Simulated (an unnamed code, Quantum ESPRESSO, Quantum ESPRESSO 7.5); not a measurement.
**Hf2CO2 MXene, 1 layer: capacitance across a vacuum gap**

How does the Fermi level of Hf2CO2 MXene, 1 layer move as charge is added against a counter-electrode?

Main program and level: Quantum ESPRESSO 7.5; plane-wave DFT, PBE, GBRV ultrasoft pseudopotentials (geometry by the unnamed code with PAW datasets; geometry under PBE).

### Step 1. The starting structure

The cell holds 5 atoms: 2 O, 2 Hf and 1 C. Its edges and angles: a = 3.289 Å, b = 3.289 Å, c = 20.953 Å, α = 90.0°, β = 90.0°, γ = 120.0°. It derives from Hf2CO2. Vacuum lies along c.

### Step 2. Relaxation with the unnamed code

A relaxation in the unnamed code fixes the structure of this slab for the runs on it.

Input file input.yaml:

```yaml
crystal:
  lattice:
    - [3.289, 0.0, 0.0]
    - [-1.6445, 2.848357553, 0.0]
    - [0.0, 0.0, 20.9529467956]
  atoms:
    - { symbol: O, position: [0.3333333333, 0.6666666667, 0.3818078707] }
    - { symbol: Hf, position: [0.6666666667, 0.3333333333, 0.4380635198] }
    - { symbol: C, position: [0.0, 0.0, 0.5] }
    - { symbol: Hf, position: [0.3333333333, 0.6666666667, 0.5619364802] }
    - { symbol: O, position: [0.6666666667, 0.3333333333, 0.6181921293] }
kpoints:
  mp_grid: { grid: [12, 12, 1] }
hamiltonian:
  xc: pbe
scf:
  occupations: { method: fermi_dirac, width: 0.05 }
  convergence: { dr2_threshold: 1.0e-08 }
efield:
  axis: 3
  dipole_correction: true
  ramp_position: 0.97
  ramp_width: 0.04
relax:
  f_tol: 0.01
  cell: { fix: [c, alpha, beta] }
output:
  write_potential: true
  write_density: true
  volumetric_format: npy
```

The run is started by

```console
> dft run input.yaml --threads 4 --pin off --max-ram 8192MiB --backend cpu --events-out ev --progress --plain --runs-dir out
```

Numbers of over 12 decimals in the logs are rounded to 6 here.

The log of the run:

```text
Warning: relax.cell: scf.convergence.dr2_threshold = 1e-8 eV is looser than the 5e-10 eV advised for a relaxation that steers and ends on the stress (1e-10 eV for each atom of the cell: 5). What an SCF threshold leaves in a stress goes as its square root, and in the free energy as the threshold itself, and one threshold admits the most on a small cell: [figures from the program's tests cut] Set scf.convergence.dr2_threshold to 5e-10 eV or tighter. The threshold is an SCF's pass mark: one that does not reach it within its budget of iterations ends unconverged, or closes short of it on a stop that the run arms, and scf.convergence.dr2_threshold's page says what that costs each kind of run
Engine: dft, aarch64-unknown-linux-gnu
Pseudopotentials: kind: paw
Pseudopotential: O, paw, valence charge 6, recommended cutoff 420 eV (normal), O.paw
Pseudopotential: Hf, paw, valence charge 26, recommended cutoff 420 eV (normal), Hf.paw
Pseudopotential: C, paw, valence charge 4, recommended cutoff 420 eV (normal), C.paw
Functional definition: PBE
  parameter kappa = 0.804
  parameter beta = 0.066725
  exchange = pbe_x(kappa = kappa, mu = beta*pi^2/3)
  correlation = pbe_c(beta = beta)
Crystal: 5 atoms, lattice volume = 196.292 Å³
Basis set: ecut = 420 eV, 3923 PW (Γ), exchange–correlation on 48×48×288 points (8 copies of the dense FFT grid, shifted against one another)
Bands: 41, of which v1, the nominal top of the filled ones, is band 34 counted from 1 (33 counted from 0)
Symmetry: 6 space group operations
k-points: 19 of 144 (time reversal used)
Non-local potential: O, projectors of the file, l = 0: 2, l = 1: 2, l = 2: 1
Non-local potential: Hf, projectors of the file, l = 0: 3, l = 1: 2, l = 2: 2, l = 3: 3
Non-local potential: C, projectors of the file, l = 0: 2, l = 1: 2, l = 2: 1
PAW form: soft (Blöchl's): semilocal exchange-correlation on the pseudo side does not see the compensation charge
PAW one-centre angular grid: O, 110 points (default); XC on 64 Gauss nodes
PAW one-centre angular grid: Hf, 590 points (default); XC on 64 Gauss nodes
PAW one-centre angular grid: C, 110 points (default); XC on 64 Gauss nodes
Initial density: superposition of atomic densities (neutral atoms: chi_scale 0, normalization atom), corrected by the library's trained network
Initial wavefunctions: pseudopotential atomic-orbital guess
Functional: x = pbe(κ = 0.804, μ = 0.219515), c = pbe(β = 0.066725)
SCF iter   1: F=—  HF=-32833.988122 eV  |F-HF|=—  |Δ(HF+E_count)|=         —  Δρ=3.32e-3  dr2=2.83e-2  ethr=1.77e-3  p=0.000 e·Å  D=3.68e-5 V/Å  ΔV_dip=-0.00 eV  dr2_dipole=6.14e-8  V_vac-E_F(+/−)=7.43/7.43 eV  ⟨swp⟩=7.7  Hψ=3298  notcnv=0  defer=5
efield: sawtooth ramp at fractional position 0.9700 (set: `efield.ramp_position`, or a place that a band, a saddle search or an elastic batch's reference lends), width 0.0400; the density the first Hamiltonian is built on has a dipole p = 0.000 e·Å; the dipole correction subtracts the counter field D = 3.68e-5 V/Å, which shifts the + side's vacuum level by -0.00 eV against the − side's; the planar-averaged density in the ramp window peaks in size at 1.3e-6 e/Å³
preconditioner: auto → Resta (q_TF=auto, 2.286 Å⁻¹)  ε∞=2.5  [insulator: Δε(μ)=0.844 eV  Ē_g=17.239 eV  σ=0.050 eV  W_gap=1.00  n_scr=44 (ndim 8)  ℏωp=21.2 eV  f_vac=0.658  D(μ)=0.00/eV (n_scr^D=0)  ε∞_Penn≈2.5  vacuum switching on, ρ_ref=2.2e-2 e/Å³]
SCF iter   2: F=—  HF=-32833.986259 eV  |F-HF|=—  |Δ(HF+E_count)|=   1.86e-3  Δρ=1.52e-3  dr2=4.95e-3  ethr=4.16e-5  p=-0.000 e·Å  D=-4.23e-5 V/Å  ΔV_dip=0.00 eV  dr2_dipole=2.89e-7  V_vac-E_F(+/−)=7.29/7.29 eV  ⟨swp⟩=2.0  Hψ=1673  notcnv=0  defer=27
SCF iter   3: F=—  HF=-32833.985713 eV  |F-HF|=—  |Δ(HF+E_count)|=   5.46e-4  Δρ=8.75e-4  dr2=2.22e-3  ethr=7.28e-6  p=0.000 e·Å  D=1.10e-4 V/Å  ΔV_dip=-0.00 eV  dr2_dipole=1.13e-6  V_vac-E_F(+/−)=7.27/7.27 eV  ⟨swp⟩=2.3  Hψ=1294  notcnv=0  defer=27
SCF iter   4: F=—  HF=-32833.985610 eV  |F-HF|=—  |Δ(HF+E_count)|=   1.03e-4  Δρ=6.06e-4  dr2=9.33e-4  ethr=3.27e-6  p=-0.000 e·Å  D=-2.06e-4 V/Å  ΔV_dip=0.00 eV  dr2_dipole=4.38e-6  V_vac-E_F(+/−)=7.22/7.22 eV  ⟨swp⟩=2.3  Hψ=1253  notcnv=0  defer=27
SCF iter   5: F=—  HF=-32833.985490 eV  |F-HF|=—  |Δ(HF+E_count)|=   1.20e-4  Δρ=1.27e-4  dr2=3.29e-5  ethr=1.37e-6  p=0.000 e·Å  D=1.60e-4 V/Å  ΔV_dip=-0.00 eV  dr2_dipole=2.79e-6  V_vac-E_F(+/−)=7.21/7.21 eV  ⟨swp⟩=2.0  Hψ=1245  notcnv=0  defer=27
SCF iter   6: F=—  HF=-32833.985490 eV  |F-HF|=—  |Δ(HF+E_count)|=   5.87e-7  Δρ=1.06e-4  dr2=5.96e-5  ethr=4.84e-8  p=-0.000 e·Å  D=-3.85e-4 V/Å  ΔV_dip=0.01 eV  dr2_dipole=1.51e-5  V_vac-E_F(+/−)=7.21/7.20 eV  ⟨swp⟩=3.0  Hψ=1395  notcnv=0  defer=27
SCF iter   7: F=—  HF=-32833.985495 eV  |F-HF|=—  |Δ(HF+E_count)|=   4.37e-6  Δρ=3.94e-5  dr2=5.36e-6  ethr=4.84e-8  p=0.000 e·Å  D=9.25e-5 V/Å  ΔV_dip=-0.00 eV  dr2_dipole=8.71e-7  V_vac-E_F(+/−)=7.20/7.20 eV  ⟨swp⟩=2.0  Hψ=1070  notcnv=0  defer=27
SCF iter   8: F=—  HF=-32833.985469 eV  |F-HF|=—  |Δ(HF+E_count)|=   2.53e-5  Δρ=1.27e-5  dr2=2.91e-7  ethr=7.88e-9  p=0.000 e·Å  D=1.21e-5 V/Å  ΔV_dip=-0.00 eV  dr2_dipole=1.55e-8  V_vac-E_F(+/−)=7.20/7.20 eV  ⟨swp⟩=2.0  Hψ=1192  notcnv=0  defer=27
SCF iter   9: F=—  HF=-32833.985469 eV  |F-HF|=—  |Δ(HF+E_count)|=   1.90e-7  Δρ=3.48e-6  dr2=2.21e-8  ethr=4.27e-10  p=0.000 e·Å  D=2.27e-6 V/Å  ΔV_dip=-0.00 eV  dr2_dipole=1.36e-9  V_vac-E_F(+/−)=7.20/7.20 eV  ⟨swp⟩=2.4  Hψ=1458  notcnv=0  defer=27
SCF iter  10: F=-32833.985470 eV  HF=-32833.985470 eV  |F-HF|=3.49e-10  |Δ(HF+E_count)|=   2.36e-8  Δρ=9.35e-7  dr2=1.48e-9  ethr=1.47e-11  p=0.000 e·Å  D=1.29e-7 V/Å  ΔV_dip=-0.00 eV  dr2_dipole=1.64e-12  V_vac-E_F(+/−)=7.20/7.20 eV  ⟨swp⟩=10.4  Hψ=6356  notcnv=0
SCF 1 converged in 10 iterations: F = -32833.985470 eV  dr2 = 1.48e-9
  greatest PAW one-centre occupation: 0.999 electrons in one spin orbital (limit 2), on the Hf atom at site 3 (counted from 0), in its partial waves of l = 0
relax step   1: F+E_penalty+E_count = -32833.98546951 eV  Δ(F+E_penalty+E_count) = +0.000e0 eV  max|allowed force component| = 4.554e0 eV/Å  Δτ_max = 0.0000 Å  P = -2.974 GPa  Ω = 196.292 Å³  fix = [c, alpha, beta]  reactions: c -2.778 GPa  (10 SCF iters, accepted)
Crystal: 5 atoms, lattice volume = 195.221 Å³
Basis set: ecut = 420 eV, 3887 PW (Γ), exchange–correlation on 48×48×288 points (8 copies of the dense FFT grid, shifted against one another)
Initial density: handed on by an earlier stage of this run
Initial wavefunctions: those handed on with the density
[...]
relax step   4: F+E_penalty+E_count = -32834.91131892 eV  Δ(F+E_penalty+E_count) = -1.070e-1 eV  max|allowed force component| = 9.116e-2 eV/Å  Δτ_max = 0.1000 Å  P = +0.219 GPa  Ω = 193.554 Å³  energy of the carried Pulay correction = +3.039e-3 eV  fix = [c, alpha, beta]  reactions: c -0.064 GPa  (10 SCF iters, accepted)
[...]
relax step   5: F+E_penalty+E_count = -32834.91198956 eV  Δ(F+E_penalty+E_count) = -6.706e-4 eV  max|allowed force component| = 1.424e-2 eV/Å  Δτ_max = 0.0103 Å  P = -0.003 GPa  Ω = 194.615 Å³  energy of the carried Pulay correction = +1.856e-3 eV  fix = [c, alpha, beta]  reactions: c +0.011 GPa  (8 SCF iters, accepted)
[...]
relax step   6: F+E_penalty+E_count = -32834.91204479 eV  Δ(F+E_penalty+E_count) = -5.523e-5 eV  max|allowed force component| = 7.567e-4 eV/Å  Δτ_max = 0.0006 Å  P = +0.003 GPa  Ω = 194.574 Å³  energy of the carried Pulay correction = +1.902e-3 eV  fix = [c, alpha, beta]  reactions: c +0.011 GPa  (5 SCF iters, accepted)
Initial wavefunctions: pseudopotential atomic-orbital guess (no wavefunctions were taken with the density)
iter 1 solved again at ethr=5.89e-7 eV; its pass at ethr=3.10e-3 eV (dr2=4.01e-4 eV) is discarded
SCF iter   1: F=—  HF=-32834.910341 eV  |F-HF|=—  |Δ(HF+E_count)|=         —  Δρ=3.90e-5  dr2=4.75e-7  ethr=5.89e-7  p=-0.000 e·Å  D=-1.09e-6 V/Å  ΔV_dip=0.00 eV  dr2_dipole=1.39e-9  V_vac-E_F(+/−)=4.86/4.86 eV  ⟨swp⟩=4.0  Hψ=5626  notcnv=0
efield: sawtooth ramp at fractional position 0.9700 (set: `efield.ramp_position`, or a place that a band, a saddle search or an elastic batch's reference lends), width 0.0400; the density the first Hamiltonian is built on has a dipole p = -0.000 e·Å; the dipole correction subtracts the counter field D = -1.09e-6 V/Å, which shifts the + side's vacuum level by +0.00 eV against the − side's; the planar-averaged density in the ramp window peaks in size at 6.9e-7 e/Å³
eigensolver tolerance schedule: the retry pair's looser diagonalisation over-reported the residual by 842.70 of it (diagonalisation noise at 0.19 of the residual, at the tolerance the schedule requests for it); recorded, not acted on — ethr = c·dr2/N_el stays at c = 1.0e-1
SCF iter   2: F=—  HF=-32834.910271 eV  |F-HF|=—  |Δ(HF+E_count)|=   6.98e-5  Δρ=1.99e-5  dr2=2.98e-7  ethr=6.98e-10  p=0.000 e·Å  D=9.39e-6 V/Å  ΔV_dip=-0.00 eV  dr2_dipole=2.06e-9  V_vac-E_F(+/−)=4.86/4.86 eV  ⟨swp⟩=3.4  Hψ=2053  notcnv=0
SCF iter   3: F=—  HF=-32834.910271 eV  |F-HF|=—  |Δ(HF+E_count)|=   1.21e-7  Δρ=1.10e-5  dr2=5.52e-8  ethr=4.38e-10  p=-0.000 e·Å  D=-2.27e-6 V/Å  ΔV_dip=0.00 eV  dr2_dipole=2.21e-9  V_vac-E_F(+/−)=4.86/4.86 eV  ⟨swp⟩=2.0  Hψ=1272  notcnv=0
SCF iter   4: F=—  HF=-32834.910271 eV  |F-HF|=—  |Δ(HF+E_count)|=   6.28e-8  Δρ=2.89e-6  dr2=1.65e-8  ethr=8.11e-11  p=0.000 e·Å  D=1.07e-5 V/Å  ΔV_dip=-0.00 eV  dr2_dipole=3.10e-9  V_vac-E_F(+/−)=4.86/4.86 eV  ⟨swp⟩=2.1  Hψ=1275  notcnv=0
SCF iter   5: F=-32834.910271 eV  HF=-32834.910271 eV  |F-HF|=1.55e-9  |Δ(HF+E_count)|=   2.25e-9  Δρ=1.10e-6  dr2=2.32e-9  ethr=1.47e-11  p=0.000 e·Å  D=9.15e-7 V/Å  ΔV_dip=-0.00 eV  dr2_dipole=4.85e-10  V_vac-E_F(+/−)=4.86/4.86 eV  ⟨swp⟩=12.2  Hψ=6391  notcnv=0
SCF 7 converged in 5 iterations: F = -32834.910271 eV  dr2 = 2.32e-9
relax step   7: F+E_penalty+E_count = -32834.91027138 eV  Δ(F+E_penalty+E_count) = +1.773e-3 eV  max|allowed force component| = 1.203e-3 eV/Å  Δτ_max = 0.0000 Å  P = -0.014 GPa  Ω = 194.574 Å³  fix = [c, alpha, beta]  reactions: c +0.000 GPa  stress off target by 2.06e-2 GPa on what of the cell is left free  SCF on the basis re-selected at this cell (its energy is not comparable with the rows above)  (5 SCF iters)
basis re-selected at this cell: Δ(F+E_penalty+E_count) = +1.773e-3 eV, ΔP = -0.016 GPa vs the last step (what re-selecting the basis moved, of the pressure what is left beyond the Pulay correction that the steps carried, after the strain that the cell walked since its last selection, with what the two solves' SCF thresholds leave and, on support functions, any second-order correction that the steps lacked; it is no m [...]
WARN: The output density's exchange-correlation potential varies sharply where the density is thin. Do not read a vacuum level from v_tot or v_xc, or from such a field of the output density. On a cell that repeats whose density bears no net charge and no dipole along the vacuum's axis use v_es (v_loc + v_h of the components); under efield.dipole_correction with no amplitude use v_es + v_field, which holds any externa [...]
SCF converged after 5 iterations
Free energy (F): -32834.910271 eV
Harris-Foulkes:  -32834.910271 eV  (|F-HF|=1.55e-9)
Internal energy: -32834.910269 eV  (E = F + TS)
E sigma→0 (E₀):  -32834.910270 eV
Entropy (-TS):   -0.000002 eV (-0.000 meV/atom)
Fermi energy:    2.239282 eV
Dipole field:    D = 0.000031 V/Å  (p = 0.000033 e·Å, saw-weighted, corrected)
Work function:   Φ+ = 4.8638 eV   Φ− = 4.8644 eV
Levels:          The Fermi level and band energies are counted from a zero that moves with the ramp; work functions are not
--- Per-component energies (eV) ---
  E_band       = -978.383702
  E_kinetic    = 1280.882631
  E_local      = -95864.185804  (includes V_loc(G=0)·N_el)
  E_nonlocal   = -2364.246859
  E_hartree    = 46989.609577
  E_xc         = -795.762037
  E_vxc        = -780.338875  (∫ρ·V_xc dr)
  E_paw        = -14269.652938  (= ΣΔE_a)
  E_vpaw       = 2770.282569  (= ΣTr[D̂ρ^β])
  E_aug_tail   = 0.004901  (compensation charges beyond the density's cutoff)
  E_efield     = 0.000000  (sawtooth field / dipole correction)
  E_vefield    = -0.000441  (∫n·V_field dr)
  E_ewald      = 32188.440260
  E_smearing   = -0.000002  (= −TS)
  E_closure    = -0.000000  (closes the sum)
  Σ components = -32834.910271   (vs F -32834.910271, Δ=0.00e0)
--- Forces (eV/Å), atoms counted from 1 ---
  atom   1  O     -0.00000000     0.00000000     0.00052459
  atom   2  Hf     0.00000000     0.00000000    -0.00120737
  atom   3  C      0.00000000     0.00000000     0.00002972
  atom   4  Hf     0.00000000    -0.00000000     0.00115773
  atom   5  O      0.00000000    -0.00000000    -0.00052547
  max |Σ_I F_I| component: 2.08e-5 eV/Å
--- Stress (GPa, compression-positive) ---
       -0.020588       0.000000       0.000000
        0.000000      -0.020588       0.000000
        0.000000       0.000000       0.000020
  P = ⅓ Tr σ = -0.0137 GPa (-0.137 kbar)
--- Band table (eV; the first three rows and the last of 19) ---
  k-point 0: bands = [... 30 lower, -2.4719, 0.3845, 1.7663, 1.7663, 4.0060, 4.0060, 4.3571, 5.6617, ... 3 higher]
  k-point 1: bands = [... 30 lower, -2.3505, 0.5390, 1.1771, 1.5122, 3.9438, 4.3229, 4.4971, 5.7093, ... 3 higher]
  k-point 2: bands = [... 30 lower, -2.1216, 0.0813, 0.7523, 1.0618, 3.5695, 4.8961, 4.9073, 5.7424, ... 3 higher]
  k-point 18: bands = [... 30 lower, -2.1138, -0.6986, -0.6521, -0.6521, 4.3344, 5.3188, 5.3189, 6.2359, ... 3 higher]
--- Relaxed structure (6 steps of the walk, 6 accepted, 1 SCFs on fresh bases) ---
  F+E_penalty+E_count = -32834.91027138 eV   max|allowed force component| = 1.203e-3 eV/Å   (the final SCF, on the basis selected at the relaxed cell)
  cell:  # Å, volume = 194.5743 Å³
    - [3.274575, -1.0677006821809078e-18, 0]
    - [-1.637287, 2.835865, 0]
    - [0, 0, 20.9529467956]
  atoms:
    - { symbol: O, position: [0.333333, 0.666667, 0.389609] }
    - { symbol: Hf, position: [0.666667, 0.333333, 0.434186] }
    - { symbol: C, position: [0, 0, 0.500000] }
    - { symbol: Hf, position: [0.333333, 0.666667, 0.565814] }
    - { symbol: O, position: [0.666667, 0.333333, 0.610391] }
```

It took 22 s on 4 threads of Arm Neoverse V2, shared host; peak memory 0.56 GiB; 85 s of CPU time.

Relaxation path:

| step | energy less that of the first step (eV) | largest force component (eV/Å) | pressure (GPa) | volume (Å³) |
| --- | --- | --- | --- | --- |
| 1 | 0.0000 | 4.5544 | -2.97 | 196.29 |
| 2 | -0.5859 | 3.0985 | -0.68 | 195.22 |
| 3 | -0.8188 | 0.3656 | -0.98 | 202.05 |
| 4 | -0.9258 | 0.0912 | 0.22 | 193.55 |
| 5 | -0.9265 | 0.0142 | 0.00 | 194.62 |
| 6 | -0.9266 | 0.0008 | 0.00 | 194.57 |
| 7* | -0.9248 | 0.0012 | -0.01 | 194.57 |

Relaxation steps marked * repeat the geometry before them on a plane-wave basis chosen anew for their cell, so energy and pressure can jump there.

Forces are held to the 6 operations that the run works with; a distortion that breaks them can't arise in this run.

```csv
cell as run,before,after,change
a (Å),3.289,3.275,-0.4 %
b (Å),3.289,3.275,-0.4 %
```

The atoms that moved most (Å, along periodic axes as changes of fractional coordinates times the final cell, across vacuum about the mean position):

```
atom     dx     dy      dz  length
  O1  0.000  0.000   0.163   0.163
  O5  0.000  0.000  -0.163   0.163
 Hf4  0.000  0.000   0.081   0.081
 Hf2  0.000  0.000  -0.081   0.081
```

The relaxed structure:

```xyz
5
Lattice="3.2746 0.0000 0.0000 -1.6373 2.8359 0.0000 0.0000 0.0000 20.9529" Properties=species:S:1:pos:R:3
O     0.0000    1.8906    8.1635
Hf    1.6373    0.9453    9.0975
C     0.0000    0.0000   10.4765
Hf    0.0000    1.8906   11.8555
O     1.6373    0.9453   12.7895
```

Numbers from this step:

| Property | Result |
| --- | --- |
| free energy | -32834.9103 eV |
| Fermi energy | 2.239 eV |
| gap by band count | 0.9887 eV |
| symmetry operations | 6 |
| dipole along the normal | 3.33e-5 e·Å |
| vacuum level at the upper face over a Fermi level inside the gap | 4.864 eV |
| vacuum level at the lower face over a Fermi level inside the gap | 4.864 eV |

[end of part 1 of 6]

[Logs are printed without paths, hosts, clocks, repeated set-up lines and the standing remarks that a program may print on its own settings, such as how far it seeks lower states.]

[Hosts, paths, dates, database ids (printed as entryN), source tags and the programs' standing remarks are cut or masked in the printed files.]

[Maps of the electrostatic potential energy from the unnamed code leave out the sawtooth potential of an applied field or a dipole correction, so their vacuum need not be flat; planar profiles and work functions include it.]
